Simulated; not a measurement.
# AlAs (honeycomb monolayer): the gap up the ladder of methods

Aim: the gap of AlAs (honeycomb monolayer) at several levels of theory on one structure, with the time that each takes.

Calculated with an electronic-structure code; density functionals, hybrids and G0W0, plane waves, PAW.

**1. The starting structure**

The cell holds 2 atoms: 1 Al and 1 As. Cell: a = 4.057 Å, b = 4.057 Å, c = 24.100 Å, α = 90.0°, β = 90.0°, γ = 120.0°. Vacuum lies along c.

The structure was relaxed with PBE. The runs that relaxed it are not among those shown. The Coulomb interaction is cut off across the vacuum.

The logs state that the PAW files were generated under PBE.

**2. PBE on the 6×6×1 mesh**

Levels along a band path and on the mesh show where this functional puts the band edges.

This step: DFT, PBE, plane waves, PAW; PAW set soft_1.

File input.yaml:

```yaml
crystal:
  lattice:
    - [4.0571401681, 0.0, 0.0]
    - [-2.0285700841, 3.5135864523, 0.0]
    - [0.0, 0.0, 24.1]
  atoms:
    - { symbol: Al, position: [0.3333333333, 0.6666666667, 0.4909460612] }
    - { symbol: As, position: [0.6666666667, 0.3333333333, 0.5090539388] }
  periodic: [true, true, false]
kpoints:
  mp_grid: { grid: [6, 6, 1] }
  band_path:
    path:
      - [0, 0, 0]
      - [0.5, 0, 0]
      - [0.3333333333333, 0.3333333333333, 0]
      - [0, 0, 0]
    npoints: 10
hamiltonian:
  xc: pbe
  pseudopotentials: { kind: paw, paw: { folder: soft_1 } }
scf:
  occupations: { method: fermi_dirac, width: 0.02 }
  n_extra_bands: 4
output:
  eigenvalues: true
  write_density: true
  write_potential: true
  elf: true
  volumetric_format: npy
```

The run is started by

```bash
dft run input.yaml --threads 8 --pin off --max-ram 17510MiB --backend cpu --events-out ev --progress --plain --runs-dir out
```

Numbers of over 12 decimals in the logs are rounded to 6 here.

The log of the run:

```text
scf.n_extra_bands = 4 over 9 filled bands (N_el = 18.0): the run solves 13 bands
Engine: dft, aarch64-unknown-linux-gnu
Pseudopotentials: kind: paw
Pseudopotential: Al, paw, valence charge 3, recommended cutoff 420 eV (normal), soft_1/Al.paw
Pseudopotential: As, paw, valence charge 15, recommended cutoff 420 eV (normal), soft_1/As.paw
Functional definition: PBE
  parameter kappa = 0.804
  parameter beta = 0.066725
  exchange = pbe_x(kappa = kappa, mu = beta*pi^2/3)
  correlation = pbe_c(beta = beta)
Crystal: 2 atoms, lattice volume = 343.548 Å³
Basis set: ecut = 420 eV, 6681 PW (Γ)
Bands: 13, of which v1, the nominal top of the filled ones, is band 9 counted from 1 (8 counted from 0)
Symmetry: 6 space group operations
Space group: P3m1 (ITA 156), of the structure as read, at distance tolerance 7.0e-5 Å
k-points: 7 of 36 (time reversal used)
Non-local potential: Al, projectors of the file, l = 0: 2, l = 1: 2, l = 2: 1
Non-local potential: As, projectors of the file, l = 0: 2, l = 1: 2, l = 2: 3, l = 3: 1
PAW form: soft (Blöchl's): semilocal exchange-correlation on the pseudo side does not see the compensation charge
PAW one-centre angular grid: Al, 110 points (default); XC on 64 Gauss nodes
PAW one-centre angular grid: As, 590 points (default); XC on 64 Gauss nodes
Initial density: superposition of atomic densities (neutral atoms: chi_scale 0, normalization atom)
Initial wavefunctions: pseudopotential atomic-orbital guess
Functional: x = pbe(κ = 0.804, μ = 0.219515), c = pbe(β = 0.066725)
SCF iter   1: F=—  HF=-5394.075102 eV  |F-HF|=—  |Δ(HF+E_count)|=         —  Δρ=1.57e-2  dr2=1.73e0  ethr=3.10e-3  ⟨swp⟩=10.7  Hψ=815  notcnv=0
preconditioner: auto → none  [insulator: Δε(μ)=1.932 eV  Ē_g=9.303 eV  σ=0.020 eV  W_gap=1.00  n_scr=12 (ndim 8)  ℏωp=5.7 eV  f_vac=0.769  D(μ)=0.00/eV (n_scr^D=0)  ε∞_Penn≈1.4]
SCF iter   2: F=—  HF=-5393.761253 eV  |F-HF|=—  |Δ(HF+E_count)|=   3.14e-1  Δρ=7.69e-3  dr2=7.69e-1  ethr=3.10e-3  ⟨swp⟩=4.4  Hψ=258  notcnv=0
SCF iter   3: F=—  HF=-5393.666272 eV  |F-HF|=—  |Δ(HF+E_count)|=   9.50e-2  Δρ=4.81e-3  dr2=2.92e-1  ethr=3.10e-3  ⟨swp⟩=4.1  Hψ=327  notcnv=0
SCF iter   4: F=—  HF=-5393.617726 eV  |F-HF|=—  |Δ(HF+E_count)|=   4.85e-2  Δρ=2.40e-3  dr2=4.46e-2  ethr=1.62e-3  ⟨swp⟩=3.1  Hψ=177  notcnv=0
SCF iter   5: F=—  HF=-5393.609531 eV  |F-HF|=—  |Δ(HF+E_count)|=   8.19e-3  Δρ=6.30e-4  dr2=1.98e-3  ethr=2.48e-4  ⟨swp⟩=2.9  Hψ=167  notcnv=0
SCF iter   6: F=—  HF=-5393.609350 eV  |F-HF|=—  |Δ(HF+E_count)|=   1.82e-4  Δρ=1.14e-4  dr2=6.08e-5  ethr=1.10e-5  ⟨swp⟩=2.7  Hψ=165  notcnv=0
SCF iter   7: F=—  HF=-5393.609370 eV  |F-HF|=—  |Δ(HF+E_count)|=   2.09e-5  Δρ=2.42e-5  dr2=1.52e-6  ethr=3.38e-7  ⟨swp⟩=2.7  Hψ=130  notcnv=0
SCF iter   8: F=-5393.609371 eV  HF=-5393.609371 eV  |F-HF|=3.38e-9  |Δ(HF+E_count)|=   3.36e-7  Δρ=2.14e-6  dr2=2.54e-8  ethr=5.56e-10  ⟨swp⟩=6.3  Hψ=559  notcnv=0
SCF 1 converged in 8 iterations: F = -5393.609371 eV  dr2 = 2.54e-8
[...]
NSCF: frozen V_eff on 31 k-points
WARN: The output density's exchange-correlation potential varies sharply where the density is thin. Do not read a vacuum level from v_tot or v_xc, or from such a field of the output density. On a cell that repeats whose density bears no net charge and no dipole along the vacuum's axis use v_es (v_loc + v_h of the components); under efield.dipole_correction with no amplitude use v_es + v_field, which holds any externa [...]
SCF converged after 8 iterations
Free energy (F): -5393.609371 eV
Harris-Foulkes:  -5393.609371 eV  (|F-HF|=3.38e-9)
Internal energy: -5393.609371 eV  (E = F + TS)
E sigma→0 (E₀):  -5393.609371 eV
Fermi energy:    -4.335522 eV
--- Per-component energies (eV) ---
  E_band       = -469.123974
  E_kinetic    = 118.261535
  E_local      = -13446.790643  (includes V_loc(G=0)·N_el)
  E_nonlocal   = -383.052352
  E_hartree    = 6729.574958
  E_xc         = -106.613324
  E_vxc        = -100.833577  (∫ρ·V_xc dr)
  E_paw        = -2482.896369  (= ΣΔE_a)
  E_vpaw       = -115.853532  (= ΣTr[D̂ρ^β])
  E_aug_tail   = -0.000008  (compensation charges beyond the density's cutoff)
  E_ewald      = 4177.906832
  E_smearing   = -0.000000  (= −TS)
  E_closure    = 0.000000  (closes the sum)
  Σ components = -5393.609371   (vs F -5393.609371, Δ=0.00e0)
--- Band table (eV; the first three rows and the last of 7) ---
  k-point 0: bands = [... 5 lower, -16.0541, -7.2230, -5.7752, -5.7752, -3.4932, -1.4596, -0.4718, -0.4718]
  k-point 1: bands = [... 5 lower, -15.8400, -7.6028, -6.7592, -6.1149, -2.5094, -1.3186 (-1.3187°), -0.2741, 0.1627]
  k-point 2: bands = [... 5 lower, -15.3115, -9.4543, -6.6372, -6.1373, -2.7413, -1.9717, 0.1003, 1.0629]
  k-point 6: bands = [... 5 lower, -14.7866, -10.1217, -8.3967, -5.1917, -3.0313, -0.1576, 1.0718, 1.7462]
  ° read free of the cell's end (the report's vacuum.weakly_bound_levels)
```

Elapsed: 1.7 s, on 8 threads of Arm Neoverse V1, shared host; peak memory 0.58 GiB.

In the SCF lines HF is the Harris–Foulkes energy and dr2 the Hartree energy of the density residual, in eV; the loop may stop once dr2 is under the threshold and the program's other checks hold. Hψ counts applications of the Hamiltonian.

This step gave:

```
filled bands                    : 9
gap                             : 1.698 eV
valence top at                  : K
conduction bottom at            : Γ
least direct gap                : 2.160 eV
cell height                     : 24.1 Å
thickness between outer atoms   : 0.4364 Å
ionisation potential (top face) : 5.581 eV
electron affinity (top face)    : 3.883 eV
```

Over mesh and path the gap is 1.698 eV, from k = (0.333, 0.333, 0.000) to k = Γ. The least direct gap found is 2.160 eV, at k = (0.333, 0.333, 0.000). The program's warnings for this run: xc potential rough in thin density.

**3. PBE+SOC on the 6×6×1 mesh**

This run has two-component orbitals with spin-orbit coupling.

This step: DFT, PBE with spin-orbit coupling, plane waves, PAW; PAW set soft_1.

input.yaml, the sections that differ from step 2:

```yaml
hamiltonian:
  xc: pbe
  pseudopotentials: { kind: paw_fr, paw: { folder: soft_1 } }
scf:
  occupations: { method: fixed }
  n_extra_bands: 8
magnetization:
  noncollinear: true
  spin_orbit: true
output:
  eigenvalues: true
# crystal, kpoints: as in step 2
```

The log of the run:

```text
[...]
non-collinear run that drives no moment, with spin-orbit: no starting moment large enough to seed its density (crystal.atoms[].spin), no starting occupations that ask for one, no magnetisation constraint and no magnetic field, so the semilocal B_xc is pinned to zero
Crystal: 2 atoms, lattice volume = 343.548 Å³
Basis set: ecut = 420 eV, 6681 PW (Γ)
Bands: 26, of which v1, the nominal top of the filled ones, is band 18 counted from 1 (17 counted from 0)
Symmetry: 6 space group operations + 6 with time reversal
[...]
k-points: 7 of 36 (time reversal used)
Projection manifold: j_resolved (fully-relativistic pseudo-atomic orbitals)
[...]
SCF iter   1: F=—  HF=-5394.205332 eV  |F-HF|=—  |Δ(HF+E_count)|=         —  Δρ=1.58e-2  dr2=1.75e0  dr2_m=0.00e0 (ungated)  ethr=3.10e-3  |M|=0.00e0 ∫|m|=0.00e0 μB  |m|>n=0.0e0 m-floor=0.0e0 τ_xc=0.0e0  β_m=0.30  ⟨swp⟩=8.3  Hψ=912  notcnv=0  defer=26
[...]
SCF converged after 9 iterations
Magnetization: |M| = 0.0000 μB,  M = (+0.0000, +0.0000, +0.0000) μB
Absolute magnetization: 0.0000 μB (∫|m|)
  site 0: m = (+0.0000, +0.0000, +0.0000) μB, |m| = 0.0000 μB  (R = 0.98 Å)
  site 1: m = (+0.0000, +0.0000, +0.0000) μB, |m| = 0.0000 μB  (R = 0.98 Å)
Free energy (F): -5393.737871 eV
[...]
Internal energy: -5393.737871 eV  (E = F + TS)
E sigma→0 (E₀):  -5393.737871 eV
Fermi energy:    -5.190367 eV
[...]
--- Band table (eV; the first three rows and the last of 7) ---
  k-point 0: bands = [... 14 lower, -5.8656, -5.8656, -5.6846, -5.6846, -3.4915, -3.4915, -1.4591 (-1.4594°), -1.4591 (-1.4594°), ... 4 higher]
  k-point 1: bands = [... 14 lower, -6.8143, -6.7151, -6.1134, -6.1045, -2.5379, -2.4803, -1.3186 (-1.3186°), -1.3181 (-1.3181°), ... 4 higher]
  k-point 2: bands = [... 14 lower, -6.6484, -6.6437, -6.1431, -6.1170, -2.7559, -2.7264, -1.9789, -1.9638, ... 4 higher]
  k-point 6: bands = [... 14 lower, -8.4514, -8.3462, -5.1939, -5.1904, -3.0391, -3.0234, -0.1671, -0.1478, ... 4 higher]
  ° read free of the cell's end (the report's vacuum.weakly_bound_levels)
```

It took 8.8 s on 8 threads; peak memory 1.3 GiB.

Numbers from this step:

```
filled bands                    : 18
gap                             : 1.699 eV
valence top at                  : K
conduction bottom at            : Γ
least direct gap                : 2.151 eV
cell height                     : 24.1 Å
thickness between outer atoms   : 0.4364 Å
ionisation potential (top face) : 5.579 eV
electron affinity (top face)    : 3.881 eV
```

Over mesh and path the gap is 1.699 eV, from k = (0.333, 0.333, 0.000) to k = Γ. The least direct gap found is 2.151 eV, at k = (0.333, 0.333, 0.000). PBE+SOC against PBE: 1.699 − 1.698 = +0.001 eV, with the same mesh, set of files (read in its fully relativistic form for the spin-orbit run) and cutoff, and both edges at the same k points.

**4. HSE06 on the 3×3×1 mesh**

HSE06 mixes in a quarter of exact exchange at short range.

This step: DFT, HSE06, plane waves, PAW; PAW set soft_1.

input.yaml, the sections that differ from step 3:

```yaml
kpoints:
  mp_grid: { grid: [3, 3, 1] }
  band_path:
    path: [[0.0, 0.0, 0.0], [0.5, 0.0, 0.0], [0.3333333333, 0.3333333333, 0.0]]
    npoints: 1
hamiltonian:
  xc: hse06
  pseudopotentials: { kind: paw, paw: { folder: soft_1 } }
scf:
  occupations: { method: fixed }
  n_extra_bands: 4
  convergence: { dr2_threshold: 1.0e-10 }
# crystal, output: as in step 3
# magnetization: removed
```

The log of the run:

```text
[...]
davidson cushion auto → on  (no smearing: the cushion is to keep the highest requested band from converging to the state above it; pin scf.eigensolver.cushion to override)
Crystal: 2 atoms, lattice volume = 343.548 Å³
Basis set: ecut = 420 eV, 6681 PW (Γ)
Bands: 13, of which v1, the nominal top of the filled ones, is band 9 counted from 1 (8 counted from 0)
Symmetry: 6 space group operations
[...]
k-points: 3 of 9 (time reversal used)
[...]
Internal energy: -5395.034332 eV  (E = F + TS)
E sigma→0 (E₀):  -5395.034332 eV
Fermi energy:    -5.569199 eV
[...]
--- Band table (eV) ---
  k-point 0: bands = [... 5 lower, -17.4957, -7.8247, -6.2590, -6.2590, -3.0284, -1.2629, -0.1297, 0.0169]
  k-point 1: bands = [... 5 lower, -16.6492, -10.2129, -7.1880, -6.5943, -2.3555, -1.6452, 0.2770, 1.1417]
  k-point 2: bands = [... 5 lower, -16.0426, -10.9825, -9.0533, -5.5692, -2.7436, 0.1217, 1.6450, 2.1842]
  the weakly bound empty levels are not read free of the cell's end (exact_exchange)
[key lines of the parts left out:]
Free energy (F): -5395.034332 eV
```

Run time: 8.3 s. Hardware: 8 threads; peak memory 0.85 GiB; 47 s of CPU time.

This step gave:

```yaml
gap: 2.541 eV
valence_top_at: K
conduction_bottom_at: Γ
least_direct_gap: 2.826 eV
ionisation_potential_top_face: 6.016 eV
electron_affinity_top_face: 3.476 eV
exact_exchange_fraction: 0.25
```

Over mesh and listed points the gap is 2.541 eV, from k = (0.333, 0.333, 0.000) to k = Γ. The least direct gap found is 2.826 eV, at k = (0.333, 0.333, 0.000). HSE06 against PBE: 2.541 − 1.698 = +0.843 eV. The runs also differ in mesh (6×6×1 and 3×3×1), so how much of this comes from the functional alone is not known.

**5. PBE0 on the 3×3×1 mesh**

PBE0 mixes in a quarter of exact exchange at all distances.

This step: DFT, PBE0, plane waves, PAW; PAW set soft_1.

Changes to input.yaml since step 4:

```diff
@@ -15,3 +15,3 @@
 hamiltonian:
-  xc: hse06
+  xc: pbe0
   pseudopotentials: { kind: paw, paw: { folder: soft_1 } }
@@ -20,3 +20,2 @@
   n_extra_bands: 4
-  convergence: { dr2_threshold: 1.0e-10 }
 output:
```

The log of the run:

```text
[...]
Crystal: 2 atoms, lattice volume = 343.548 Å³
Basis set: ecut = 420 eV, 6681 PW (Γ)
Bands: 13, of which v1, the nominal top of the filled ones, is band 9 counted from 1 (8 counted from 0)
Symmetry: 6 space group operations
[...]
k-points: 3 of 9 (time reversal used)
[...]
Internal energy: -5395.162497 eV  (E = F + TS)
E sigma→0 (E₀):  -5395.162497 eV
Fermi energy:    -5.926965 eV
[...]
--- Band table (eV) ---
  k-point 0: bands = [... 5 lower, -17.9257, -8.2467, -6.6276, -6.6276, -2.6781, -0.9674, -0.0010, 0.3909]
  k-point 1: bands = [... 5 lower, -17.0768, -10.6197, -7.5654, -6.9760, -1.9984, -1.2909, 0.5609, 1.2942]
  k-point 2: bands = [... 5 lower, -16.4687, -11.3968, -9.4459, -5.9270, -2.3953, 0.4713, 2.0233, 2.5466]
  the weakly bound empty levels are not read free of the cell's end (exact_exchange)
[key lines of the parts left out:]
Free energy (F): -5395.162497 eV
```

Run time: 8.6 s. Hardware: 8 threads; peak memory 0.85 GiB.

Numbers from this step:

```
gap                             : 3.249 eV
valence top at                  : K
conduction bottom at            : Γ
least direct gap                : 3.532 eV
ionisation potential (top face) : 6.377 eV
electron affinity (top face)    : 3.128 eV
exact-exchange fraction         : 0.25
```

Over mesh and listed points the gap is 3.249 eV, from k = (0.333, 0.333, 0.000) to k = Γ. The least direct gap found is 3.532 eV, at k = (0.333, 0.333, 0.000). PBE0 against HSE06: 3.249 − 2.541 = +0.708 eV, with the same mesh, files and cutoff, and both edges at the same k points.

**6. G0W0@PBE, 6×6×1 mesh, 666 empty bands, screening to 90 eV, PAW set soft_1 files**

G0W0 replaces the xc potential by a self-energy built once from the orbitals of the start. Levels are corrected in the window of bands that the input names, at points of the mesh.

This step: G0W0 on PBE, plane waves, PAW; PAW set soft_1.

File input.yaml:

```yaml
crystal:
  lattice:
    - [4.0571401681, 0.0, 0.0]
    - [-2.0285700841, 3.5135864523, 0.0]
    - [0.0, 0.0, 24.1]
  atoms:
    - { symbol: Al, position: [0.3333333333, 0.6666666667, 0.4909460612] }
    - { symbol: As, position: [0.6666666667, 0.3333333333, 0.5090539388] }
  periodic: [true, true, false]
kpoints:
  mp_grid: { grid: [6, 6, 1] }
hamiltonian:
  xc: pbe
  pseudopotentials: { kind: paw, paw: { folder: soft_1 } }
scf:
  occupations: { method: fixed }
  convergence: { dr2_threshold: 1.0e-10 }
gw:
  n_empty_bands: 666
  ecut_chi: 90.0
  qp_bands: [v2, c2]
  qp_kpoints: band_edges
  screening: { model: contour_deformation }
```

The log of the run:

```text
[...]
Crystal: 2 atoms, lattice volume = 343.548 Å³
Basis set: ecut = 420 eV, 6681 PW (Γ)
Bands: 13, of which v1, the nominal top of the filled ones, is band 9 counted from 1 (8 counted from 0)
Symmetry: 6 space group operations
[...]
k-points: 7 of 36 (time reversal used)
[...]
1    11     -1.3187    -4.3035    -3.0129    -7.7193  0.7462    -0.9086    -0.9158  root
[...]
6     8     -8.3967   -14.9149     2.3562   -11.7290  0.6491    -9.2645    -9.2264  root
     6     9     -5.1917   -13.8442     1.0988   -11.8986  0.7089    -6.0688    -6.0384  root
     6    10     -3.0314    -5.2331    -3.2337    -8.8691  0.7194    -2.6229    -2.6291  root
     6    11     -0.1576    -3.2157    -3.3433    -6.8727  0.7256     0.1478     0.1561  root
[key lines of the parts left out:]
SCF converged after 10 iterations
Free energy (F): -5393.609371 eV
Fermi energy:    -5.191671 eV
```

Elapsed: 4.6 min, on 8 threads; peak memory 12 GiB; 35 min of CPU time.

This step gave:

| Item | Value |
| --- | --- |
| bands summed | 675 |
| plane waves in the screening matrix | 679 |
| G0W0 gap over the corrected points | 3.178 eV |
| k of the valence top | 0.3333, 0.3333, 0 |
| k of the conduction bottom | 0, 0, 0 |
| starting gap on the mesh | 1.698 eV |
| Z at the valence top | 0.7089 |
| Z at the conduction bottom | 0.7423 |
| least direct G0W0 gap over the corrected points | 3.409 eV |

Over 6 of 7 irreducible mesh points the G0W0 gap is 3.178 eV, from k = (0.333, 0.333, 0.000) to k = Γ. The PBE gap of this run on the mesh is 1.698 eV. The two states that bound the G0W0 gap lie that far apart at the start, so the correction of the gap is 3.178 − 1.698 = +1.480 eV.

(Continued in part 2 of 2.)

[Paths, hosts, dates, memory and timing lines, banners, echoed tables and standing remarks are left out of the program output.]

[Logs are printed without paths, hosts, clocks, repeated set-up lines and the standing remarks that a program may print on its own settings, such as how far it seeks lower states.]

[Runs of the session that timed out or met a known fault of the program may be left out.]

[Cells called generated may have been cut or substituted from an entry of the Crystallography Open Database or the Materials Project.]

[Hosts, paths, dates, database ids (printed as entryN), source tags and the programs' standing remarks are cut or masked in the printed files.]
